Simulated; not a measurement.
# One crystal, many levels of theory: SbAs (honeycomb multilayer)

Which level of theory is worth its cost for the gap of SbAs (honeycomb multilayer)?

Calculated with an electronic-structure code; density functionals, hybrids and G0W0, plane waves, PAW.

## 1. The starting structure

The cell holds 4 atoms: 2 As and 2 Sb. Cell: a = 3.832 Å, b = 3.832 Å, c = 37.000 Å, α = 90.0°, β = 90.0°, γ = 120.0°. Regions: layer 1 (AsSb-hc), 2 atoms (1 As and 1 Sb); layer 2 (AsSb-hc), 2 atoms (1 As and 1 Sb). Vacuum lies along c.

The structure was relaxed with PBE-D3(BJ). At the settings of the band run the largest force is still 0.07 eV/Å. The runs that relaxed it are not among those shown. Spin-orbit coupling is left out unless a step names it. The Coulomb interaction is cut off across the vacuum.

## 2. PBE on the 6×6×1 mesh

Levels along a band path, at the cheap level, show where the edges lie and whether the meshes to come will hold them.

This step: DFT, PBE, plane waves, PAW; PAW set soft_1.

File input.yaml:

```yaml
crystal:
  lattice:
    - [3.8319398262, 0.0, 0.0]
    - [-1.9159699131, 3.3185572352, 0.0]
    - [0.0, 0.0, 37.0]
  atoms:
    - { symbol: As, position: [0.3333333333, 0.6666666667, 0.4474723202] }
    - { symbol: Sb, position: [0.6666666667, 0.3333333333, 0.4064877876] }
    - { symbol: As, position: [0.6666666667, 0.3333333333, 0.5935122124] }
    - { symbol: Sb, position: [0.3333333333, 0.6666666667, 0.5525328029] }
  periodic: [true, true, false]
kpoints:
  mp_grid: { grid: [6, 6, 1] }
  band_path:
    path:
      - [0, 0, 0]
      - [0.5, 0, 0]
      - [0.3333333333333, 0.3333333333333, 0]
      - [0, 0, 0]
    npoints: 10
hamiltonian:
  xc: pbe
  pseudopotentials: { kind: paw, paw: { folder: soft_1 } }
scf:
  occupations: { method: fermi_dirac, width: 0.02 }
  n_extra_bands: 5
output:
  eigenvalues: true
  forces: true
  stress: true
  write_density: true
  write_potential: true
  elf: true
  volumetric_format: npy
```

On the command line:

```console
> dft run input.yaml --threads 4 --pin off --max-ram 17510MiB --backend cpu --events-out ev --progress --plain --runs-dir out
```

Numbers of over 12 decimals in the logs are rounded to 6 here.

The program printed:

```text
scf.n_extra_bands = 5 over 30 filled bands (N_el = 60.0): the run solves 35 bands
Engine: dft, aarch64-unknown-linux-gnu
Pseudopotentials: kind: paw
Pseudopotential: As, paw, valence charge 15, recommended cutoff 420 eV (normal), soft_1/As.paw
Pseudopotential: Sb, paw, valence charge 15, recommended cutoff 420 eV (normal), soft_1/Sb.paw
Functional definition: PBE
  parameter kappa = 0.804
  parameter beta = 0.066725
  exchange = pbe_x(kappa = kappa, mu = beta*pi^2/3)
  correlation = pbe_c(beta = beta)
Crystal: 4 atoms, lattice volume = 470.511 Å³
Basis set: ecut = 420 eV, 9147 PW (Γ), exchange–correlation on 54×54×500 points (8 copies of the dense FFT grid, shifted against one another)
Bands: 35, of which v1, the nominal top of the filled ones, is band 30 counted from 1 (29 counted from 0)
Symmetry: 6 space group operations
Space group: P3m1 (ITA 156), of the structure as read, at distance tolerance 7.8e-5 Å
k-points: 7 of 36 (time reversal used)
Non-local potential: As, projectors of the file, l = 0: 2, l = 1: 2, l = 2: 3, l = 3: 1
Non-local potential: Sb, projectors of the file, l = 0: 2, l = 1: 2, l = 2: 2, l = 3: 1
PAW form: soft (Blöchl's): semilocal exchange-correlation on the pseudo side does not see the compensation charge
PAW one-centre angular grid: As, 590 points (default); XC on 64 Gauss nodes
PAW one-centre angular grid: Sb, 590 points (default); XC on 64 Gauss nodes
Initial density: superposition of atomic densities (neutral atoms: chi_scale 0, normalization atom)
Initial wavefunctions: pseudopotential atomic-orbital guess
Functional: x = pbe(κ = 0.804, μ = 0.219515), c = pbe(β = 0.066725)
iter 1 solved again at ethr=2.55e-3 eV; its pass at ethr=3.10e-3 eV (dr2=1.53e0 eV) is discarded
SCF iter   1: F=—  HF=-22681.400233 eV  |F-HF|=—  |Δ(HF+E_count)|=         —  Δρ=1.25e-2  dr2=1.57e0  ethr=2.55e-3  ⟨swp⟩=1.0  Hψ=1671  notcnv=0
preconditioner: auto → Resta (q_TF=auto, 1.936 Å⁻¹)  ε∞=1.9  [insulator: Δε(μ)=1.209 eV  Ē_g=7.892 eV  σ=0.020 eV  W_gap=1.00  n_scr=52 (ndim 8)  ℏωp=7.7 eV  f_vac=0.701  D(μ)=0.00/eV (n_scr^D=0)  ε∞_Penn≈1.9  vacuum switching on, ρ_ref=4.5e-3 e/Å³]
SCF iter   2: F=—  HF=-22681.510021 eV  |F-HF|=—  |Δ(HF+E_count)|=   1.10e-1  Δρ=8.43e-3  dr2=5.39e0  ethr=2.55e-3  ⟨swp⟩=4.9  Hψ=686  notcnv=0  defer=6  recentre
preconditioner: auto → LDOS  [insulator: Δε(μ)=0.313 eV  Ē_g=7.654 eV  σ=0.020 eV  W_gap=0.67  n_scr=52 (ndim 8)  ℏωp=7.7 eV  f_vac=0.702  D(μ)=3.72/eV (n_scr^D=14)  ε∞_Penn≈2.0  β→1.0]
SCF iter   3: F=—  HF=-22681.257573 eV  |F-HF|=—  |Δ(HF+E_count)|=   2.52e-1  Δρ=7.91e-3  dr2=5.19e-1  ethr=2.55e-3  ⟨swp⟩=4.0  Hψ=426  notcnv=0  defer=3
SCF iter   4: F=—  HF=-22681.196695 eV  |F-HF|=—  |Δ(HF+E_count)|=   6.09e-2  Δρ=1.32e-3  dr2=5.76e-2  ethr=8.65e-4  ⟨swp⟩=3.7  Hψ=452  notcnv=0  defer=6
SCF iter   5: F=—  HF=-22681.196428 eV  |F-HF|=—  |Δ(HF+E_count)|=   2.67e-4  Δρ=1.34e-3  dr2=1.00e-1  ethr=9.59e-5  ⟨swp⟩=4.9  Hψ=424  notcnv=0  defer=7
SCF iter   6: F=—  HF=-22681.186847 eV  |F-HF|=—  |Δ(HF+E_count)|=   9.58e-3  Δρ=4.57e-4  dr2=1.21e-2  ethr=9.59e-5  ⟨swp⟩=3.3  Hψ=328  notcnv=0  defer=6
SCF iter   7: F=—  HF=-22681.185714 eV  |F-HF|=—  |Δ(HF+E_count)|=   1.13e-3  Δρ=1.62e-4  dr2=6.63e-4  ethr=2.01e-5  ⟨swp⟩=3.9  Hψ=380  notcnv=0  defer=6
SCF iter   8: F=—  HF=-22681.185615 eV  |F-HF|=—  |Δ(HF+E_count)|=   9.85e-5  Δρ=5.44e-5  dr2=5.03e-5  ethr=1.11e-6  ⟨swp⟩=2.4  Hψ=361  notcnv=0  defer=6
SCF iter   9: F=—  HF=-22681.185598 eV  |F-HF|=—  |Δ(HF+E_count)|=   1.69e-5  Δρ=1.96e-5  dr2=8.45e-6  ethr=8.39e-8  ⟨swp⟩=3.4  Hψ=457  notcnv=0  defer=6
SCF iter  10: F=—  HF=-22681.185596 eV  |F-HF|=—  |Δ(HF+E_count)|=   2.25e-6  Δρ=7.39e-6  dr2=2.03e-7  ethr=1.41e-8  ⟨swp⟩=2.6  Hψ=311  notcnv=0  defer=6
SCF iter  11: F=—  HF=-22681.185596 eV  |F-HF|=—  |Δ(HF+E_count)|=   5.84e-8  Δρ=2.67e-6  dr2=1.88e-7  ethr=1.67e-10  ⟨swp⟩=22.3  Hψ=2419  notcnv=0
SCF iter  12: F=-22681.185596 eV  HF=-22681.185596 eV  |F-HF|=2.98e-8  |Δ(HF+E_count)|=   1.38e-8  Δρ=9.53e-7  dr2=3.85e-8  ethr=1.67e-10  ⟨swp⟩=10.4  Hψ=1944  notcnv=0
SCF 1 converged in 12 iterations: F = -22681.185596 eV  dr2 = 3.85e-8
[...]
NSCF: frozen V_eff on 31 k-points
WARN: The output density's exchange-correlation potential varies sharply where the density is thin. Do not read a vacuum level from v_tot or v_xc, or from such a field of the output density. On a cell that repeats whose density bears no net charge and no dipole along the vacuum's axis use v_es (v_loc + v_h of the components); under efield.dipole_correction with no amplitude use v_es + v_field, which holds any externa [...]
SCF converged after 12 iterations
Free energy (F): -22681.185596 eV
Harris-Foulkes:  -22681.185596 eV  (|F-HF|=2.98e-8)
Internal energy: -22681.185596 eV  (E = F + TS)
E sigma→0 (E₀):  -22681.185596 eV
Fermi energy:    -4.457543 eV
--- Per-component energies (eV) ---
  E_band       = -1671.232552
  E_kinetic    = 517.394535
  E_local      = -161821.262920  (includes V_loc(G=0)·N_el)
  E_nonlocal   = -6.744257
  E_hartree    = 80451.775973
  E_xc         = -336.592846
  E_vxc        = -326.148329  (∫ρ·V_xc dr)
  E_paw        = -13113.700890  (= ΣΔE_a)
  E_vpaw       = -938.022222  (= ΣTr[D̂ρ^β])
  E_aug_tail   = 0.000264  (compensation charges beyond the density's cutoff)
  E_ewald      = 71627.944544
  E_smearing   = -0.000000  (= −TS)
  E_closure    = 0.000000  (closes the sum)
  Σ components = -22681.185596   (vs F -22681.185596, Δ=0.00e0)
--- Forces (eV/Å), atoms counted from 1 ---
  atom   1  As     0.00000000     0.00000000    -0.05420132
  atom   2  Sb     0.00000000     0.00000000    -0.06444067
  atom   3  As     0.00000000     0.00000000     0.04887506
  atom   4  Sb     0.00000000     0.00000000     0.06979655
  max |Σ_I F_I| component: 2.96e-5 eV/Å
--- 2D stress c σ (N/m, compression-positive) ---
        1.392751      -0.000000       0.000000
       -0.000000       1.392751       0.000000
        0.000000       0.000000       0.000000
  P = ½ c Tr σ = 1.3928 N/m
--- Band table (eV; the first three rows and the last of 7) ---
  k-point 0: bands = [... 26 lower, -5.1840, -5.1628, -4.9727, -4.9727, -3.4259, -2.9186, -1.8656, -1.8656, ... 1 higher]
  k-point 1: bands = [... 26 lower, -6.1036, -5.7684, -5.5582, -5.0550, -3.1268, -2.7901, -1.5740 (-1.5740°), -1.3855, ... 1 higher]
  k-point 2: bands = [... 26 lower, -6.5629, -6.3537, -6.2529, -5.6006, -3.9214, -3.3262, -1.9004, -1.2489, ... 1 higher]
  k-point 6: bands = [... 26 lower, -7.5005, -7.1108, -6.9029, -6.5620, -3.7079, -3.1988, -1.6622, -1.5319, ... 1 higher]
  ° read free of the cell's end (the report's vacuum.weakly_bound_levels)
```

The job ended after 17 s (4 threads of Arm Neoverse N1, shared host; peak memory 0.88 GiB).

Reading the cycles: dr2 is the Hartree energy of the density residual (eV), the measure of convergence; HF is the Harris–Foulkes estimate of the energy, which meets the free energy F at convergence.

This step gave:

```yaml
filled_bands: 30
gap: 1.051 eV
valence_top_at: Γ
conduction_bottom_at: k = (0.000, 0.333, 0.000)
least_direct_gap: 1.477 eV
cell_height: 37 Å
thickness_between_outer_atoms: 6.920 Å
ionisation_potential_top_face: 5.245 eV
electron_affinity_top_face: 4.193 eV
```

The gap is indirect, with the least direct gap 0.43 eV higher.

## 3. PBE+SOC on the 6×6×1 mesh

Spin-orbit coupling can split or shift the edges; a non-collinear run measures by how much.

This step: DFT, PBE with spin-orbit coupling, plane waves, PAW; PAW set soft_1.

Edit input.yaml of step 2 so:

```diff
@@ -15,13 +15,17 @@
     path:
-      - [0, 0, 0]
-      - [0.5, 0, 0]
-      - [0.3333333333333, 0.3333333333333, 0]
-      - [0, 0, 0]
-    npoints: 10
+      - [0.0, 0.0, 0.0]
+      - [0.5, 0.0, 0.0]
+      - [0.3333333333, 0.3333333333, 0.0]
+      - [0.0, 0.3333333333, 0.0]
+      - [0.25, 0.0, 0.0]
+    npoints: 1
 hamiltonian:
   xc: pbe
-  pseudopotentials: { kind: paw, paw: { folder: soft_1 } }
+  pseudopotentials: { kind: paw_fr, paw: { folder: soft_1 } }
 scf:
   occupations: { method: fermi_dirac, width: 0.02 }
-  n_extra_bands: 5
+  n_extra_bands: 10
+magnetization:
+  noncollinear: true
+  spin_orbit: true
 output:
@@ -30,5 +34 @@
   stress: true
-  write_density: true
-  write_potential: true
-  elf: true
-  volumetric_format: npy
```

The program printed:

```text
[...]
non-collinear run that drives no moment, with spin-orbit: no starting moment large enough to seed its density (crystal.atoms[].spin), no starting occupations that ask for one, no magnetisation constraint and no magnetic field, so the semilocal B_xc is pinned to zero
Crystal: 4 atoms, lattice volume = 470.511 Å³
Basis set: ecut = 420 eV, 9147 PW (Γ), exchange–correlation on 54×54×500 points (8 copies of the dense FFT grid, shifted against one another)
Bands: 70, of which v1, the nominal top of the filled ones, is band 60 counted from 1 (59 counted from 0)
Symmetry: 6 space group operations + 6 with time reversal
[...]
k-points: 7 of 36 (time reversal used)
Projection manifold: j_resolved (fully-relativistic pseudo-atomic orbitals)
[...]
atom   1  As     0.00000000     0.00000000    -0.04986942
  atom   2  Sb     0.00000000     0.00000000    -0.06756966
  atom   3  As     0.00000000     0.00000000     0.05166053
  atom   4  Sb     0.00000000     0.00000000     0.06577733
  max |Σ_I F_I| component: 1.23e-6 eV/Å
--- 2D stress c σ (N/m, compression-positive) ---
        1.435097       0.000000       0.000000
        0.000000       1.435097       0.000000
        0.000000       0.000000       0.000000
  P = ½ c Tr σ = 1.4351 N/m
--- Band table (eV; the first three rows and the last of 7) ---
  k-point 0: bands = [... 56 lower, -4.9709, -4.9709, -4.8032, -4.8032, -3.4441, -3.4441, -2.9622, -2.9622, ... 6 higher]
  k-point 1: bands = [... 56 lower, -5.5596, -5.5586, -5.0443, -5.0007, -3.1569, -3.1260, -2.8327, -2.7919, ... 6 higher]
  k-point 2: bands = [... 56 lower, -6.1890, -6.1621, -5.6188, -5.5419, -3.9455, -3.8894, -3.3650, -3.2917, ... 6 higher]
  k-point 6: bands = [... 56 lower, -6.9505, -6.8547, -6.6021, -6.5106, -3.7282, -3.6827, -3.2188, -3.1769, ... 6 higher]
  ° read free of the cell's end (the report's vacuum.weakly_bound_levels)
[key lines of the parts left out:]
SCF converged after 10 iterations
Magnetization: |M| = 0.0000 μB,  M = (+0.0000, +0.0000, +0.0000) μB
Free energy (F): -22686.255880 eV
Fermi energy:    -4.385939 eV
```

It took 53 s on 4 threads; peak memory 2.5 GiB.

Numbers from this step:

| Quantity | Value |
| --- | --- |
| gap | 0.8578 eV |
| valence top at | Γ |
| conduction bottom at | k = (0.000, 0.333, 0.000) |
| least direct gap | 1.359 eV |
| cell height | 37 Å |
| thickness between outer atoms | 6.920 Å |
| ionisation potential (top face) | 5.069 eV |
| electron affinity (top face) | 4.211 eV |

The gap stands −0.19 eV against PBE.

## 4. HSE06 on the 6×6×1 mesh

The screened hybrid is the usual rung above semilocal functionals: a quarter of exact exchange, cut off beyond a few ångström.

This step: DFT, HSE06, plane waves, PAW; PAW set soft_1.

input.yaml, the sections that differ from step 3:

```yaml
hamiltonian:
  xc: hse06
  pseudopotentials: { kind: paw, paw: { folder: soft_1 } }
scf:
  occupations: { method: fixed }
  n_extra_bands: 5
output:
  eigenvalues: true
# crystal, kpoints: as in step 3
# magnetization: removed
```

The program printed:

```text
[...]
davidson cushion auto → on  (no smearing: the cushion is to keep the highest requested band from converging to the state above it; pin scf.eigensolver.cushion to override)
Crystal: 4 atoms, lattice volume = 470.511 Å³
Basis set: ecut = 420 eV, 9147 PW (Γ)
Bands: 35, of which v1, the nominal top of the filled ones, is band 30 counted from 1 (29 counted from 0)
[... 1 set-up line as in the run before ...]
[...]
k-points: 7 of 36 (time reversal used)
[...]
k-point 0: bands = [... 26 lower, -5.6206, -5.5498, -5.3605, -5.3605, -3.1520, -2.6115, -1.5869, -1.5869, ... 1 higher]
  k-point 1: bands = [... 26 lower, -6.6082, -6.2573, -5.9984, -5.4501, -2.9333, -2.5513, -1.2480, -1.0502, ... 1 higher]
  k-point 2: bands = [... 26 lower, -7.1390, -6.8812, -6.7734, -6.0202, -3.8064, -3.1692, -1.6397, -0.9371, ... 1 higher]
  k-point 6: bands = [... 26 lower, -8.1689, -7.7101, -7.5061, -7.0926, -3.6015, -3.0325, -1.3520, -1.2292, ... 1 higher]
  the weakly bound empty levels are not read free of the cell's end (exact_exchange)
[key lines of the parts left out:]
Free energy (F): -22691.917551 eV
Fermi energy:    -5.360469 eV
```

It took 4.8 min on 4 threads; peak memory 7.5 GiB; 18 min of CPU time.

Numbers from this step:

```yaml
gap: 1.554 eV
valence_top_at: Γ
conduction_bottom_at: k = (0.000, 0.333, 0.000)
least_direct_gap: 2.023 eV
ionisation_potential_top_face: 5.663 eV
electron_affinity_top_face: 4.109 eV
```

The gap stands +0.50 eV against PBE.

## 5. G0W0@PBE, 6×6×1 mesh, 559 empty bands, screening to 65 eV, PAW set soft_1 files

G0W0 replaces the xc potential by the self-energy, built once from these orbitals. Only a window of levels is corrected, while the sums run over the empty bands that the input names. This step takes PAW set soft_1 files.

This step: G0W0 on PBE, plane waves, PAW; PAW set soft_1.

Edit input.yaml of step 4 so:

```diff
@@ -13,12 +13,4 @@
   mp_grid: { grid: [6, 6, 1] }
-  band_path:
-    path:
-      - [0.0, 0.0, 0.0]
-      - [0.5, 0.0, 0.0]
-      - [0.3333333333, 0.3333333333, 0.0]
-      - [0.0, 0.3333333333, 0.0]
-      - [0.25, 0.0, 0.0]
-    npoints: 1
 hamiltonian:
-  xc: hse06
+  xc: pbe
   pseudopotentials: { kind: paw, paw: { folder: soft_1 } }
@@ -26,4 +18,8 @@
   occupations: { method: fixed }
-  n_extra_bands: 5
-output:
-  eigenvalues: true
+  convergence: { dr2_threshold: 1.0e-10 }
+gw:
+  n_empty_bands: 559
+  ecut_chi: 65.0
+  qp_bands: [v2, c2]
+  qp_kpoints: band_edges
+  screening: { model: contour_deformation }
```

The program printed:

```text
[...]
Crystal: 4 atoms, lattice volume = 470.511 Å³
Basis set: ecut = 420 eV, 9147 PW (Γ)
Bands: 36, of which v1, the nominal top of the filled ones, is band 30 counted from 1 (29 counted from 0)
[... 1 set-up line as in the run before ...]
[...]
k-points: 7 of 36 (time reversal used)
[...]
1    32     -2.7900    -8.7585    -3.4098   -12.5695  0.7345    -2.3831    -2.3887  root
[...]
6    29     -6.9029   -14.9523     1.7399   -12.7367  0.6937    -7.3855    -7.3786  root
     6    30     -6.5619   -14.9830     1.5490   -12.9947  0.7047    -7.0083    -7.0012  root
     6    31     -3.7079    -7.1414    -3.0446   -10.4093  0.7411    -3.4832    -3.4845  root
     6    32     -3.1988    -7.5360    -3.2071   -11.0259  0.7322    -2.9132    -2.9159  root
[key lines of the parts left out:]
SCF converged after 15 iterations
Free energy (F): -22681.185622 eV
Fermi energy:    -4.972510 eV
```

The job ended after 17 min (4 threads; peak memory 7.1 GiB).

Numbers from this step:

- bands summed: 589
- plane waves in the screening matrix: 595
- G0W0 gap on the mesh: 1.624 eV
- k of the valence top: 0, 0, 0
- k of the conduction bottom: 0, 0.3333, 0
- starting gap on the mesh: 1.051 eV
- least direct G0W0 gap on the computed points: 2.319 eV

The gap on the mesh goes from 1.05 eV to 1.62 eV, a correction of +0.57 eV. Between the two edge states, bare exchange in place of the xc potential would open the gap by 4.44 eV, and correlation takes back 3.86 eV.

## 6. All levels together

Times are wall times on 4 threads of Arm Neoverse N1, shared host, good to a factor of about two. G0W0 rows are gaps on the mesh, lowered by the amount that the mesh misses the start's edges, a rough step that assumes the same correction there, and left as they are where G0W0 moved an edge. Each GW time includes its own self-consistent start, and the row with a band path holds that path's cost.

| level | mesh | empty bands, cutoff | gap (eV) | least direct gap (eV) | time |
| --- | --- | --- | --- | --- | --- |
| PBE | 6×6×1 | - | 1.05 | 1.48 | 17 s |
| PBE+SOC | 6×6×1 | - | 0.86 | 1.36 | 53 s |
| HSE06 | 6×6×1 | - | 1.55 | 2.02 | 4.8 min |
| G0W0@PBE | 6×6×1 | 559, 65 eV | 1.62 | - | 17 min |

## 7. Results

```
PBE              : 1.05 eV
PBE+SOC          : 0.86 eV
HSE06            : 1.55 eV
G0W0@PBE         : 1.62 eV (589 bands)
how G0W0 is read : gap on the mesh, lowered by the amount that the mesh misses the start's edges, a rough step that assumes the same correction there
known limits     : not at the basis limit; coarse mesh for a sheet; no spin-orbit coupling
```

What this shows: The lowest rung within 0.25 eV of G0W0@PBE is HSE06 (1.55 eV). Of the functionals, HSE06 lies nearest G0W0@PBE (−0.07 eV), at 0.28 times its time. Spin-orbit coupling changes the PBE gap by −0.19 eV; only rows marked SOC hold it. Bands and cutoff are finite, so the gap is not at the basis limit. The miss can reach some tenths of an eV and take either sign; the mesh is an error of its own. The mesh in the plane is coarse for a sheet; gap and any exciton binding can still move on denser ones.

[Paths, hosts, dates, memory and timing lines, banners, echoed tables and standing remarks are left out of the program output.]

[Logs are printed without paths, hosts, clocks, repeated set-up lines and the standing remarks that a program may print on its own settings, such as how far it seeks lower states.]

[Runs of the session that timed out or met a known fault of the program may be left out.]

[Cells called generated may have been cut or substituted from an entry of the Crystallography Open Database or the Materials Project.]

[Hosts, paths, dates, database ids (printed as entryN), source tags and the programs' standing remarks are cut or masked in the printed files.]
